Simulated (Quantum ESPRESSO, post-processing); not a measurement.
# 1T-TaS2, 1 layer: vacuum convergence, part 3 of 3

Which setting serves for 1T-TaS2, 1 layer? The runs below step through one kind of setting.

Quantum ESPRESSO 7.5; plane-wave DFT, PBE, GBRV ultrasoft pseudopotentials.

So far. Step 9 (Electrostatic potential): Counted from each run's own zero (the Fermi level), the vacuum level differs from the first run's by -1 meV.

**10. Ground state: 10 Å of vacuum**

Input file c8.in:

```
&control
  prefix = 'c8'
  outdir = './out'
  pseudo_dir = './pseudo'
  calculation = 'scf'
  tprnfor = .true.
/
&system
  ibrav = 0
  nat = 3
  ntyp = 2
  ecutwfc = 40
  ecutrho = 200
  occupations = 'smearing'
  smearing = 'fd'
  degauss = 0.004
  nspin = 2
  starting_magnetization(2) = 0.17
/
&electrons
  conv_thr = 1e-07
  mixing_beta = 0.4
  electron_maxstep = 120
  mixing_mode = 'local-TF'
/
ATOMIC_SPECIES
  S   32.0600  s_pbe_v1.4.uspp.F.UPF
  Ta  180.9479  ta_pbe_v1.uspp.F.UPF
CELL_PARAMETERS angstrom
  3.34000000000000 0.00000000000000 0.00000000000000
  -1.67000000000000 2.89252484864002 0.00000000000000
  0.00000000000000 0.00000000000000 13.48796024442176
ATOMIC_POSITIONS crystal
  S   0.666666666667 0.333333333333 0.370700974009
  Ta  0.000000000000 0.000000000000 0.500000000000
  S   0.333333333333 0.666666666667 0.629299025991
K_POINTS automatic
  12 12 1 0 0 0
```

On the command line:

```console
OMP_NUM_THREADS=1 mpirun -n 4 pw.x -nk 4 -in c8.in > c8.out
```

The program printed:

```text
[banner, memory and clock lines left out]
Program PWSCF v.7.5 starts
[...]
Message from routine setup:
[...]
number of electrons       =        25.00
     number of Kohn-Sham states=           17
     kinetic-energy cutoff     =      40.0000  Ry
     charge density cutoff     =     200.0000  Ry
[...]
number of k points=    19  Fermi-Dirac smearing, width (Ry)=  0.0040
[...]
Dense  grid:    42073 G-vectors     FFT dimensions: (  30,  30, 120)
[...]
negative rho (up, down):  5.292E-02 3.749E-02
     Starting wfcs are   21 randomized atomic wfcs
[...]
negative rho (up, down):  4.999E-02 4.028E-02
[...]
estimated scf accuracy    <       0.23570864 Ry
     total magnetization       =     0.49 Bohr mag/cell
     absolute magnetization    =     0.66 Bohr mag/cell
[...]
negative rho (up, down):  4.687E-02 4.440E-02
[...]
estimated scf accuracy    <       0.07763401 Ry
     total magnetization       =     0.40 Bohr mag/cell
     absolute magnetization    =     0.56 Bohr mag/cell
[...]
negative rho (up, down):  4.749E-02 4.647E-02
[...]
estimated scf accuracy    <       0.01401651 Ry
     total magnetization       =     0.25 Bohr mag/cell
     absolute magnetization    =     0.39 Bohr mag/cell
[...]
negative rho (up, down):  4.700E-02 4.776E-02
[...]
estimated scf accuracy    <       0.00589200 Ry
     total magnetization       =     0.19 Bohr mag/cell
     absolute magnetization    =     0.26 Bohr mag/cell
[...]
negative rho (up, down):  4.710E-02 4.717E-02
[...]
estimated scf accuracy    <       0.00079209 Ry
     total magnetization       =     0.11 Bohr mag/cell
     absolute magnetization    =     0.16 Bohr mag/cell
[...]
negative rho (up, down):  4.752E-02 4.730E-02
[...]
estimated scf accuracy    <       0.00316014 Ry
     total magnetization       =     0.05 Bohr mag/cell
     absolute magnetization    =     0.07 Bohr mag/cell
[...]
negative rho (up, down):  4.721E-02 4.713E-02
[...]
estimated scf accuracy    <       0.00033912 Ry
     total magnetization       =     0.01 Bohr mag/cell
     absolute magnetization    =     0.01 Bohr mag/cell
[...]
negative rho (up, down):  4.720E-02 4.718E-02
[...]
estimated scf accuracy    <       0.00018871 Ry
     total magnetization       =     0.00 Bohr mag/cell
     absolute magnetization    =     0.00 Bohr mag/cell
[...]
negative rho (up, down):  4.728E-02 4.730E-02
[...]
estimated scf accuracy    <       0.00005426 Ry
     total magnetization       =    -0.01 Bohr mag/cell
     absolute magnetization    =     0.01 Bohr mag/cell
[...]
negative rho (up, down):  4.733E-02 4.733E-02
[...]
estimated scf accuracy    <       0.00000368 Ry
     total magnetization       =    -0.01 Bohr mag/cell
     absolute magnetization    =     0.01 Bohr mag/cell
[...]
negative rho (up, down):  4.734E-02 4.734E-02
[...]
the Fermi energy is     1.5940 ev
!    total energy              =    -190.26525158 Ry
     estimated scf accuracy    <       0.00000009 Ry
     smearing contrib. (-TS)   =      -0.00148701 Ry
     internal energy E=F+TS    =    -190.26376457 Ry
[...]
one-electron contribution =    -450.69174033 Ry
     hartree contribution      =     226.96636006 Ry
     xc contribution           =     -58.89347093 Ry
     ewald contribution        =      92.35508663 Ry
     total magnetization       =    -0.01 Bohr mag/cell
     absolute magnetization    =     0.01 Bohr mag/cell
     convergence has been achieved in  11 iterations
     negative rho (up, down):  4.734E-02 4.734E-02
[...]
Total force =     0.137551     Total SCF correction =     0.000608
[...]
```

Wall time 14 s (4 MPI ranks of Arm Neoverse V2, shared host); peak memory 0.67 GiB; 57 s of CPU time.

This step gave:

```
free energy             : -2588.6906 eV
energy at zero smearing : -2588.6805 eV
Fermi energy            : 1.594 eV
site moments            : 1.00e-4, -0.0035, 1.00e-4 μB
```

The program's own clock; routines nest. Time by routine:

| routine | wall time (s) | calls |
| --- | --- | --- |
| PWSCF | 13.82 | 1 |
| electrons | 12.61 | 1 |
| c_bands | 6.79 | 12 |
| cegterg | 5.87 | 120 |
| h_psi | 4.61 | 387 |
| fftw | 3.93 | 11708 |
| vloc_psi | 3.7 | 387 |
| sum_band | 2.94 | 12 |
| mix_rho | 1.14 | 12 |
| newd | 1.01 | 12 |
| v_of_rho | 0.82 | 12 |
| init_run | 0.78 | 1 |
| calbec | 0.69 | 547 |
| ffts | 0.63 | 948 |

**11. Electrostatic potential**

Input file c8.pot.in:

```
&inputpp
  prefix = 'c8'
  outdir = './out'
  filplot = 'c8.pot.dat'
  plot_num = 11
/
```

On the command line:

```console
OMP_NUM_THREADS=1 mpirun -n 4 pp.x -in c8.pot.in > c8.pot.out
```

The job ended after 0.93 s (4 MPI ranks; peak memory 0.11 GiB; 3.4 s of CPU time).

Counted from each run's own zero (the Fermi level), the vacuum level differs from the first run's by -1 meV.

**12. Self-consistent run: 8 Å of vacuum**

c10.in is the input of step 10 with these lines changed:

```diff
@@ -1,3 +1,3 @@
 &control
-  prefix = 'c8'
+  prefix = 'c10'
   outdir = './out'
@@ -31,7 +31,7 @@
   -1.67000000000000 2.89252484864002 0.00000000000000
-  0.00000000000000 0.00000000000000 13.48796024442176
+  0.00000000000000 0.00000000000000 11.48796024442176
 ATOMIC_POSITIONS crystal
-  S   0.666666666667 0.333333333333 0.370700974009
+  S   0.666666666667 0.333333333333 0.348190619996
   Ta  0.000000000000 0.000000000000 0.500000000000
-  S   0.333333333333 0.666666666667 0.629299025991
+  S   0.333333333333 0.666666666667 0.651809380004
 K_POINTS automatic
```

On the command line:

```console
OMP_NUM_THREADS=1 mpirun -n 4 pw.x -nk 4 -in c10.in > c10.out
```

The program printed:

```text
[banner, memory and clock lines left out]
Program PWSCF v.7.5 starts
[...]
Message from routine setup:
[...]
number of electrons       =        25.00
     number of Kohn-Sham states=           17
     kinetic-energy cutoff     =      40.0000  Ry
     charge density cutoff     =     200.0000  Ry
[...]
number of k points=    19  Fermi-Dirac smearing, width (Ry)=  0.0040
[...]
Dense  grid:    35815 G-vectors     FFT dimensions: (  30,  30, 100)
[...]
negative rho (up, down):  5.333E-02 3.778E-02
     Starting wfcs are   21 randomized atomic wfcs
[...]
negative rho (up, down):  5.044E-02 4.065E-02
[...]
estimated scf accuracy    <       0.23585949 Ry
     total magnetization       =     0.49 Bohr mag/cell
     absolute magnetization    =     0.66 Bohr mag/cell
[...]
negative rho (up, down):  4.731E-02 4.482E-02
[...]
estimated scf accuracy    <       0.07774562 Ry
     total magnetization       =     0.40 Bohr mag/cell
     absolute magnetization    =     0.56 Bohr mag/cell
[...]
negative rho (up, down):  4.793E-02 4.683E-02
[...]
estimated scf accuracy    <       0.01390300 Ry
     total magnetization       =     0.25 Bohr mag/cell
     absolute magnetization    =     0.39 Bohr mag/cell
[...]
negative rho (up, down):  4.738E-02 4.809E-02
[...]
estimated scf accuracy    <       0.00584967 Ry
     total magnetization       =     0.19 Bohr mag/cell
     absolute magnetization    =     0.27 Bohr mag/cell
[...]
negative rho (up, down):  4.752E-02 4.760E-02
[...]
estimated scf accuracy    <       0.00069497 Ry
     total magnetization       =     0.11 Bohr mag/cell
     absolute magnetization    =     0.16 Bohr mag/cell
[...]
negative rho (up, down):  4.787E-02 4.769E-02
[...]
estimated scf accuracy    <       0.00271813 Ry
     total magnetization       =     0.05 Bohr mag/cell
     absolute magnetization    =     0.07 Bohr mag/cell
[...]
negative rho (up, down):  4.763E-02 4.759E-02
[...]
estimated scf accuracy    <       0.00023333 Ry
     total magnetization       =     0.02 Bohr mag/cell
     absolute magnetization    =     0.02 Bohr mag/cell
[...]
negative rho (up, down):  4.762E-02 4.762E-02
[...]
estimated scf accuracy    <       0.00010486 Ry
     total magnetization       =     0.01 Bohr mag/cell
     absolute magnetization    =     0.01 Bohr mag/cell
[...]
negative rho (up, down):  4.764E-02 4.765E-02
[...]
estimated scf accuracy    <       0.00002111 Ry
     total magnetization       =     0.00 Bohr mag/cell
     absolute magnetization    =     0.00 Bohr mag/cell
[...]
negative rho (up, down):  4.765E-02 4.766E-02
[...]
estimated scf accuracy    <       0.00000402 Ry
     total magnetization       =     0.00 Bohr mag/cell
     absolute magnetization    =     0.00 Bohr mag/cell
[...]
negative rho (up, down):  4.765E-02 4.765E-02
[...]
the Fermi energy is     2.7983 ev
!    total energy              =    -190.26522782 Ry
     estimated scf accuracy    <       0.00000002 Ry
     smearing contrib. (-TS)   =      -0.00148581 Ry
     internal energy E=F+TS    =    -190.26374201 Ry
[...]
one-electron contribution =    -325.71569214 Ry
     hartree contribution      =     165.58335289 Ry
     xc contribution           =     -58.89346076 Ry
     ewald contribution        =      28.76205800 Ry
     total magnetization       =     0.00 Bohr mag/cell
     absolute magnetization    =     0.00 Bohr mag/cell
     convergence has been achieved in  11 iterations
     negative rho (up, down):  4.765E-02 4.765E-02
[...]
Total force =     0.137251     Total SCF correction =     0.000222
[...]
```

It took 12 s on 4 MPI ranks; peak memory 0.58 GiB.

Numbers from this step:

* free energy: -2588.6903 eV
* energy at zero smearing: -2588.6802 eV
* Fermi energy: 2.798 eV

The program's own clock; routines nest. Time by routine:

| routine | wall time (s) | calls |
| --- | --- | --- |
| PWSCF | 11.44 | 1 |
| electrons | 10.36 | 1 |
| c_bands | 5.54 | 12 |
| cegterg | 4.73 | 120 |
| h_psi | 3.65 | 383 |
| fftw | 3.06 | 11606 |
| vloc_psi | 2.88 | 383 |
| sum_band | 2.49 | 12 |
| newd | 0.88 | 12 |
| mix_rho | 0.84 | 12 |
| init_run | 0.69 | 1 |
| v_of_rho | 0.69 | 12 |
| calbec | 0.58 | 543 |
| ffts | 0.43 | 868 |

**13. Potential by pp.x**

Input file c10.pot.in:

```
&inputpp
  prefix = 'c10'
  outdir = './out'
  filplot = 'c10.pot.dat'
  plot_num = 11
/
```

On the command line:

```console
OMP_NUM_THREADS=1 mpirun -n 4 pp.x -in c10.pot.in > c10.pot.out
```

Elapsed: 0.89 s, on 4 MPI ranks; peak memory 0.11 GiB; 3.2 s of CPU time.

Numbers from this step:

```
potential in the middle of the vacuum, over the Fermi level : 5.331 eV
```

Counted from each run's own zero (the Fermi level), the vacuum level differs from the first run's by +1 meV.

**14. The series side by side**

All levels:

| level | vacuum level over the Fermi level (eV) | its change from the first (meV) | energy from the first (meV an atom) | SCF iterations | wall time (s) | peak memory (GiB) | CPU time (s) |
| --- | --- | --- | --- | --- | --- | --- | --- |
| 24 Å of vacuum | 5.33 | 0 | 0 | 14 | 36.85 | 0.99 | 147 |
| 18 Å of vacuum | 5.33 | -0.5027 | -0.005533 | 14 | 29.47 | 0.72 | 117.5 |
| 14 Å of vacuum | 5.329 | -0.9922 | 0.03762 | 13 | 22.3 | 0.7 | 88.83 |
| 12 Å of vacuum | 5.329 | -0.9045 | -0.04034 | 13 | 18.86 | 0.52 | 75.08 |
| 10 Å of vacuum | 5.329 | -1.2 | -0.009932 | 11 | 14.37 | 0.67 | 57.12 |
| 8 Å of vacuum | 5.331 | 0.8998 | 0.0951 | 11 | 11.99 | 0.58 | 47.6 |

**15. Summary of results**

| Item | Value |
| --- | --- |
| vacuum level over the Fermi level, 24 Å of vacuum | 5.330 eV |
| cheapest step of the main series that, with all steps before it, keeps the vacuum level within 20 meV of the first | 8 Å of vacuum: +1 meV, 48 s of CPU time against 2.5 min |
| setting with the largest shift of the level | 10 Å of vacuum: -1 meV |

**Reading.** The cheapest step of the main series that, with all steps before it, keeps the vacuum level within 20 meV of the first is 8 Å of vacuum: +1 meV, 48 s of CPU time against 2.5 min. Over the series the energy moves by up to 0.0951 meV an atom and the vacuum level by up to 1 meV. The level is read in the middle of the vacuum, where a short gap still holds the tails of both faces. The times come from a shared host and are rough. Peak memory is sampled during the run and can miss the peak. The geometry is as built, not relaxed.

[Logs are printed without paths, hosts, clocks, repeated set-up lines and the standing remarks that a program may print on its own settings, such as how far it seeks lower states.]

[Hosts, paths, dates, database ids (printed as entryN), source tags and the programs' standing remarks are cut or masked in the printed files.]

[Maps of the electrostatic potential energy from the unnamed code leave out the sawtooth potential of an applied field or a dipole correction, so their vacuum need not be flat; planar profiles and work functions include it.]
